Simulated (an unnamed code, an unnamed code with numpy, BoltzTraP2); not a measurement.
## Strain and the band edges of KScS2 (invented, CuAu-ordered zincblende type)

What does a small strain do to the gap and valleys of KScS2 (invented, CuAu-ordered zincblende type)? The cell was relaxed beforehand at this level; its volume lies 14.3 % under that of the starting entry.

Calculated with the unnamed code; DFT PBE, scalar-relativistic, plane waves, PAW.

Most raw output is cut from this account.

## Step 1: The structure

It takes space group P-4m2 (No. 115, tetragonal). The conventional cell has a = 4.122 Å, b = 4.122 Å, c = 7.314 Å, α = 90.00°, β = 90.00°, γ = 90.00°. K has 4 S at 3.09 Å nearest. Nearest to Sc lie 4 S at 2.47 Å. Nearest to S lie 2 Sc at 2.47 Å and 2 K at 3.09 Å. Farther neighbours and most contacts between anions are not listed.

## Step 2: Tighter thresholds

The runs that follow take small differences, which need a base closer to rest than an ordinary relaxation gives.

input.yaml reads:

```yaml
crystal:
  lattice:
    - [4.1219350788, 0.0, 0.0]
    - [0.0, 4.1219350788, 0.0]
    - [0.0, 0.0, 7.3142682879]
  atoms:
    - { symbol: K, position: [0.0, 0.0, 0.0] }
    - { symbol: Sc, position: [0.5, 0.5, 0.5] }
    - { symbol: S, position: [0.0, 0.5, 0.3140865899] }
    - { symbol: S, position: [0.5, 0.0, 0.6859134101] }
kpoints:
  mp_grid: { grid: [6, 6, 4] }
hamiltonian:
  xc: pbe
scf:
  occupations: { method: fixed }
output:
  forces: true
  stress: true
  eigenvalues: true
  write_density: true
  write_potential: true
  elf: true
  volumetric_format: npy
relax:
  adjacent_minimum: "off"
  f_tol: 0.001
  max_steps: 60
  cell: { stress_tol: 0.01 }
```

Command:

```console
dft run input.yaml --threads 2 --pin off --max-ram 5120MiB --backend cpu --events-out ev --progress --plain --runs-dir out
```

Wall time 14 s (2 threads of Intel Xeon Platinum 8488C (Sapphire Rapids), shared host); peak memory 0.45 GiB; 27 s of CPU time.

Little changed from the start: no atom moved by 0.005 Å and no cell edge by 0.1 %.

This step gave:

| Property | Result |
| --- | --- |
| free energy | -5483.9527 eV |
| pressure | 0.001169 GPa |
| energy per atom | -1370.9882 eV |
| volume per atom | 31.05 Å³ |
| VBM k | 0, 0, 0 |
| CBM k | -0.5, -0.5, -0.5 |
| gap on the ground-state mesh | 2.618 eV |
| direct gap on the ground-state mesh | 2.829 eV |

## Step 3: Curvature at the band edges

The curvature is taken from levels at small steps around each extremum, in 13 directions and at two step lengths.

input.yaml reads:

```yaml
crystal:
  lattice:
    - [4.118840177, 0.0, 0.0]
    - [0.0, 4.118840177, 0.0]
    - [0.0, 0.0, 7.3199842285]
  atoms:
    - { symbol: K, position: [0.0, 0.0, 0.0] }
    - { symbol: Sc, position: [0.5, 0.5, 0.5] }
    - { symbol: S, position: [0.0, 0.5, 0.3140126202] }
    - { symbol: S, position: [0.5, 0.0, 0.6859873798] }
kpoints:
  mp_grid: { grid: [6, 6, 4] }
hamiltonian:
  xc: pbe
scf:
  occupations: { method: gaussian, width: 0.01 }
  n_extra_bands: 10
output:
  eigenvalues: true
  eigenstates:
    kpoints:
      - [-0.5, -0.5, -0.5]
      - [-0.49475573, -0.5, -0.5]
      - [-0.5, -0.49475573, -0.5]
      - [-0.5, -0.5, -0.490679907]
      - [-0.496291741, -0.496291741, -0.5]
      - [-0.496291741, -0.503708259, -0.5]
      - [-0.496291741, -0.5, -0.493409699]
      - [-0.496291741, -0.5, -0.506590301]
      [... 204 more points cut here ...]
checkpoint:
  read: start.run
  write: ck
  compress: false
  write_wavefunctions: false
  write_every: 100000
```

Wall time 15 s (2 threads); peak memory 0.62 GiB; 30 s of CPU time.

Numbers from this step:

```
free energy                     : -5483.9528 eV
gap                             : 2.618 eV
least direct gap at the extrema : 2.829 eV
```

Principal masses from central differences at 0.008 and 0.03 1/Å; none where several bands meet, where no mass tensor could be fitted or where the gap at the point is too small for a parabola. Band extrema:

```csv
band,point,k1,k2,k3,valleys in the zone,degeneracy,E - E_VBM (eV),direct gap there (eV),m1 (m_e),m2 (m_e),m3 (m_e),DOS mass of one valley (m_e),conductivity mass (m_e),non-parabolicity (1/eV)
conduction,A,-0.5,-0.5,-0.5,1,2,2.618,3.109,-,-,-,-,-,-
conduction,Z,0,0,-0.5,1,1,3.087,3.105,4.3,4.86,4.86,4.66,4.66,-
valence,Γ,0,0,0,1,2,0,3.213,-,-,-,-,-,-
valence,M,-0.5,-0.5,0,1,1,-0.1981,2.829,1.05,13.6,13.6,5.79,2.72,-
```

The refined gap is 2.618 eV, within a few meV of the value on the ground-state mesh.

## Step 4: Strained cell: uniform, +0.5 %

Uniform scaling of the cell gives the volume potentials and the stiffness against it.

The cell differs from the one that the last finished run ended in (a 4.119 → 4.139 Å, b 4.119 → 4.139 Å, c 7.320 → 7.357 Å).

input.yaml reads:

```yaml
crystal:
  lattice:
    - [4.1394343779, 0.0, 0.0]
    - [0.0, 4.1394343779, 0.0]
    - [0.0, 0.0, 7.3565841497]
  atoms:
    - { symbol: K, position: [0.0, 0.0, 0.0] }
    - { symbol: Sc, position: [0.5, 0.5, 0.5] }
    - { symbol: S, position: [0.0, 0.5, 0.3140126202] }
    - { symbol: S, position: [0.5, 0.0, 0.6859873798] }
kpoints:
  mp_grid: { grid: [4, 4, 4] }
hamiltonian:
  xc: pbe
scf:
  occupations: { method: gaussian, width: 0.01 }
  n_extra_bands: 8
output:
  forces: true
  stress: true
  eigenvalues: true
  eigenstates: { kpoints: [[0.5, 0.5, 0.5], [0.0, 0.0, 0.5], [0.0, 0.0, 0.0]] }
  write_potential: true
  volumetric_format: npy
relax:
  adjacent_minimum: "off"
  f_tol: 0.002
  max_steps: 30
```

Run time: 5 s. Hardware: 2 threads; peak memory 0.43 GiB; 9.6 s of CPU time.

Relaxation path:

```csv
step,energy less that of the first step (eV),largest force component (eV/Å)
1,0.0000,0.0746
2,-0.0007,0.0083
3,-0.0007,0.0001
```

Forces are held to the 8 operations that the run works with; a distortion that breaks them can't arise in this run.

The relaxed structure:

```xyz
4
Lattice="4.1394 0.0000 0.0000 0.0000 4.1394 0.0000 0.0000 0.0000 7.3566" Properties=species:S:1:pos:R:3 pbc="T T T"
K     0.0000    0.0000    0.0000
Sc    2.0697    2.0697    3.6783
S     0.0000    2.0697    2.3196
S     2.0697    0.0000    5.0370
```

A gap read on the k-mesh alone can miss the band edges.

From the run's Fermi level; bands 1 to 16 are filled. Levels at the listed points:

```csv
k1,k2,k3,band 14 (eV),band 15 (eV),band 16 (eV),band 17 (eV),band 18 (eV),band 19 (eV)
0.5,0.5,0.5,-1.976,-1.976,-1.771,1.305,1.305,2.086
0,0,0.5,-2.606,-1.321,-1.321,1.766,2.037,2.233
0,0,0,-2.524,-1.305,-1.305,1.873,1.953,2.036
```

The pressure is -0.45 GPa.

## Step 5: Strained cell: uniform, -0.5 %

The same strain reversed: the difference of the two runs gives the linear term.

The cell differs from the one that the last finished run ended in (a 4.139 → 4.098 Å, b 4.139 → 4.098 Å, c 7.357 → 7.283 Å).

Changes to input.yaml since step 4:

```diff
@@ -2,5 +2,5 @@
   lattice:
-    - [4.1394343779, 0.0, 0.0]
-    - [0.0, 4.1394343779, 0.0]
-    - [0.0, 0.0, 7.3565841497]
+    - [4.0982459761, 0.0, 0.0]
+    - [0.0, 4.0982459761, 0.0]
+    - [0.0, 0.0, 7.2833843074]
   atoms:
```

Run time: 4.9 s. Hardware: 2 threads; peak memory 0.43 GiB; 9.4 s of CPU time.

Relaxation path:

```csv
step,energy less that of the first step (eV),largest force component (eV/Å)
1,0.0000,0.0818
2,-0.0008,0.0084
3,-0.0008,0.0000
```

Forces are held to the 8 operations that the run works with; a distortion that breaks them can't arise in this run.

The relaxed structure:

```cif
data_structure
_symmetry_space_group_name_H-M 'P 1'
_symmetry_Int_Tables_number 1
_cell_length_a 4.0982
_cell_length_b 4.0982
_cell_length_c 7.2834
_cell_angle_alpha 90.000
_cell_angle_beta 90.000
_cell_angle_gamma 90.000
_cell_volume 122.33
loop_
_atom_site_label
_atom_site_type_symbol
_atom_site_fract_x
_atom_site_fract_y
_atom_site_fract_z
_atom_site_occupancy
K1 K 0.00000 0.00000 0.00000 1
Sc2 Sc 0.50000 0.50000 0.50000 1
S3 S 0.00000 0.50000 0.31267 1
S4 S 0.50000 0.00000 0.68733 1
```

From the run's Fermi level; bands 1 to 16 are filled. Levels at the listed points:

```csv
k1,k2,k3,band 14 (eV),band 15 (eV),band 16 (eV),band 17 (eV),band 18 (eV),band 19 (eV)
0.5,0.5,0.5,-1.996,-1.996,-1.829,1.313,1.313,2.144
0,0,0.5,-2.614,-1.333,-1.333,1.788,2.093,2.272
0,0,0,-2.552,-1.313,-1.313,1.928,2.018,2.092
```

The pressure is 0.49 GPa.

## Step 6: Strained cell: along x, +0.5 %

A stretch along x gives the potentials and stresses for that axis.

The cell differs from the one that the last finished run ended in (a 4.098 → 4.139 Å, b 4.098 → 4.119 Å, c 7.283 → 7.320 Å).

Changes to input.yaml since step 5:

```diff
@@ -2,5 +2,5 @@
   lattice:
-    - [4.0982459761, 0.0, 0.0]
-    - [0.0, 4.0982459761, 0.0]
-    - [0.0, 0.0, 7.2833843074]
+    - [4.1394343779, 0.0, 0.0]
+    - [0.0, 4.118840177, 0.0]
+    - [0.0, 0.0, 7.3199842285]
   atoms:
```

Wall time 11 s (2 threads); peak memory 0.44 GiB.

Step by step:

```csv
step,energy less that of the first step (eV),largest force component (eV/Å)
1,0.0000,0.0598
2,-0.0002,0.0108
3,-0.0003,0.0025
4,-0.0003,0.0064
5,-0.0003,0.0001
```

Relaxation step 4 was tried and not accepted.

The run keeps the 4 symmetry operations that it works with, so distortions that break them were not tested.

The relaxed structure:

```
K Sc S
1.0
     4.13943    0.00000    0.00000
     0.00000    4.11884    0.00000
     0.00000    0.00000    7.31998
K Sc S
1 1 2
Direct
  0.00000 0.00000 0.99967
  0.50000 0.50000 0.49961
  0.00000 0.50000 0.31484
  0.50000 0.00000 0.68588
```

From the run's Fermi level; bands 1 to 16 are filled. Levels at the listed points:

```csv
k1,k2,k3,band 14 (eV),band 15 (eV),band 16 (eV),band 17 (eV),band 18 (eV),band 19 (eV)
0.5,0.5,0.5,-1.994,-1.977,-1.792,1.298,1.303,2.095
0,0,0.5,-2.611,-1.352,-1.316,1.768,2.047,2.254
0,0,0,-2.536,-1.334,-1.298,1.887,1.976,2.045
```

From the first step to the last the energy fell by 0.000 eV, and the largest move was 0.006 Å (S3).

## Step 7: Strained cell: along x, -0.5 %

The cell differs from the one that the last finished run ended in (a 4.139 → 4.098 Å).

Changes to input.yaml since step 6:

```diff
@@ -2,3 +2,3 @@
   lattice:
-    - [4.1394343779, 0.0, 0.0]
+    - [4.0982459761, 0.0, 0.0]
     - [0.0, 4.118840177, 0.0]
```

The job ended after 8.9 s (2 threads; peak memory 0.43 GiB).

Step by step:

```csv
step,energy less that of the first step (eV),largest force component (eV/Å)
1,0.0000,0.0664
2,-0.0003,0.0108
3,-0.0003,0.0025
4,-0.0003,0.0000
```

The run keeps the 4 symmetry operations that it works with, so distortions that break them were not tested.

The relaxed structure:

```
K Sc S
1.0
     4.09825    0.00000    0.00000
     0.00000    4.11884    0.00000
     0.00000    0.00000    7.31998
K Sc S
1 1 2
Direct
  0.00000 0.00000 0.00033
  0.50000 0.50000 0.50039
  0.00000 0.50000 0.31313
  0.50000 0.00000 0.68615
```

From the run's Fermi level; bands 1 to 16 are filled. Levels at the listed points:

```csv
k1,k2,k3,band 14 (eV),band 15 (eV),band 16 (eV),band 17 (eV),band 18 (eV),band 19 (eV)
0.5,0.5,0.5,-2.012,-1.994,-1.823,1.299,1.304,2.119
0,0,0.5,-2.612,-1.354,-1.318,1.77,2.067,2.238
0,0,0,-2.555,-1.335,-1.299,1.903,1.972,2.066
```

First to last step the energy falls by 0.000 eV; the largest move, 0.006 Å, is that of S3.

## Step 8: Strained cell: along z, +0.5 %

A stretch along z gives the potentials and stresses for that axis.

The cell differs from the one that the last finished run ended in (a 4.098 → 4.119 Å, c 7.320 → 7.357 Å).

Changes to input.yaml since step 7:

```diff
@@ -2,5 +2,5 @@
   lattice:
-    - [4.0982459761, 0.0, 0.0]
+    - [4.118840177, 0.0, 0.0]
     - [0.0, 4.118840177, 0.0]
-    - [0.0, 0.0, 7.3199842285]
+    - [0.0, 0.0, 7.3565841497]
   atoms:
```

Elapsed: 3.6 s, on 2 threads; peak memory 0.42 GiB.

From the run's Fermi level; bands 1 to 16 are filled. Levels at the listed points:

```csv
k1,k2,k3,band 14 (eV),band 15 (eV),band 16 (eV),band 17 (eV),band 18 (eV),band 19 (eV)
0.5,0.5,0.5,-1.994,-1.994,-1.802,1.306,1.306,2.119
0,0,0.5,-2.607,-1.324,-1.324,1.77,2.058,2.219
0,0,0,-2.543,-1.306,-1.306,1.892,1.945,2.056
```

## Step 9: Strained cell: along z, -0.5 %

The opposite sign, so that central differences cancel the even orders.

The cell differs from the one that the last finished run ended in (c 7.357 → 7.283 Å).

Changes to input.yaml since step 8:

```diff
@@ -4,3 +4,3 @@
     - [0.0, 4.118840177, 0.0]
-    - [0.0, 0.0, 7.3565841497]
+    - [0.0, 0.0, 7.2833843074]
   atoms:
```

Wall time 5.3 s (2 threads); peak memory 0.43 GiB; 10 s of CPU time.

From the run's Fermi level; bands 1 to 16 are filled. Levels at the listed points:

```csv
k1,k2,k3,band 14 (eV),band 15 (eV),band 16 (eV),band 17 (eV),band 18 (eV),band 19 (eV)
0.5,0.5,0.5,-1.979,-1.979,-1.797,1.312,1.312,2.129
0,0,0.5,-2.612,-1.331,-1.331,1.786,2.072,2.288
0,0,0,-2.533,-1.312,-1.312,1.915,2.018,2.071
```

## Step 10: Deformation potentials

Levels of different cells share no zero. Differences between bands need none; single edges are taken against the potential at the nuclei and a deep semicore band.

This step: DFT PBE, scalar-relativistic, plane waves, PAW (unnamed code with numpy post-processing).

Numbers from this step:

| Quantity | Value |
| --- | --- |
| modulus for uniform scaling (Voigt) | 31.5 GPa |
| conduction volume potential | 2.103 eV, from the deepest semicore band |
| valence volume potential | 2.63 eV, from the deepest semicore band |
| longitudinal constants | 50.4, 50.4, 55.9 GPa, along x, y and z of the run's Cartesian frame, ions relaxed |
| effective acoustic potentials | 2.21, 3.89 eV, electrons and holes, as the scattering model takes them: the volume part, with a shear part where a uniaxial potential or b and d were obtained; below cubic symmetry the r.m.s. over the strain directions that were run, each counted once |
| bulk modulus | 30.6 GPa |
| volume deformation potential of the gap | -0.527 eV, dE_gap/dlnV |
| pressure coefficient of the gap | 11.8 meV/GPa |

Central differences at +-0.005; hydro per unit volume strain; mean over a degenerate set; potential at the nuclei: smooth potential under a Gaussian of 0.2 Å, mean over atoms; neither reference gives absolute potentials. Deformation, by row:

```csv
strain,band,point,kx (Å⁻¹),ky (Å⁻¹),kz (Å⁻¹),"dE/d(strain), from the electrostatic potential at the nuclei (eV)",the same from the deepest semicore band (eV),lowest branch less the mean (eV),highest branch less the mean (eV)
hydro,conduction,A,-0.763,-0.763,-0.429,1.47,2.103,0,0
hydro,conduction,Z,0,0,-0.429,1.016,1.65,-,-
hydro,valence,Γ,0,0,0,1.997,2.63,0,0
xx,conduction,A,-0.763,-0.763,-0.429,0.665,1.922,-0.487,0.487
xx,conduction,Z,0,0,-0.429,0.53,1.787,-,-
xx,valence,Γ,0,0,0,0.846,2.103,-3.574,3.574
zz,conduction,A,-0.763,-0.763,-0.429,3.085,2.413,0,0
zz,conduction,Z,0,0,-0.429,2.036,1.364,-,-
zz,valence,Γ,0,0,0,4.291,3.62,0,0
```

One per cent more volume, by uniform scaling, moves the gap of 2.62 eV by -5 meV.

## Step 11: What came out

| Property | Result |
| --- | --- |
| modulus for uniform scaling (Voigt) | 31.5 GPa |
| conduction volume potential | 2.103 eV, from the deepest semicore band |
| valence volume potential | 2.63 eV, from the deepest semicore band |
| longitudinal constants | 50.4, 50.4, 55.9 GPa, along x, y and z of the run's Cartesian frame, ions relaxed |
| effective acoustic potentials | 2.21, 3.89 eV, electrons and holes, as the scattering model takes them: the volume part, with a shear part where a uniaxial potential or b and d were obtained; below cubic symmetry the r.m.s. over the strain directions that were run, each counted once |
| bulk modulus | 30.6 GPa |
| volume deformation potential of the gap | -0.527 eV, dE_gap/dlnV |
| pressure coefficient of the gap | 11.8 meV/GPa |

What this shows: The gap changes by -0.53 eV per unit of uniform volume strain, and by 12 meV per GPa of hydrostatic pressure. Uniform shrinking of the cell opens the gap. Pressure strains the axes unevenly, so the pressure coefficient follows from the strain along each axis and is not the volume potential over the bulk modulus. Differences between bands need no reference. Shifts of a single edge depend on the reference, and neither one used here is absolute. The structure was built on a prototype and is not known to exist; its stability against other structures was not tested. Below cubic symmetry pressure strains the axes unequally, so the pressure coefficient is built from the potentials along the axes and differs from −a/B.

[Launcher and loader lines and one remark on files are left out of these logs.]

[Logs are printed without paths, hosts, clocks, repeated set-up lines and the standing remarks that a program may print on its own settings, such as how far it seeks lower states.]

[Hosts, paths, dates, database ids (printed as entryN), source tags and the programs' standing remarks are cut or masked in the printed files.]
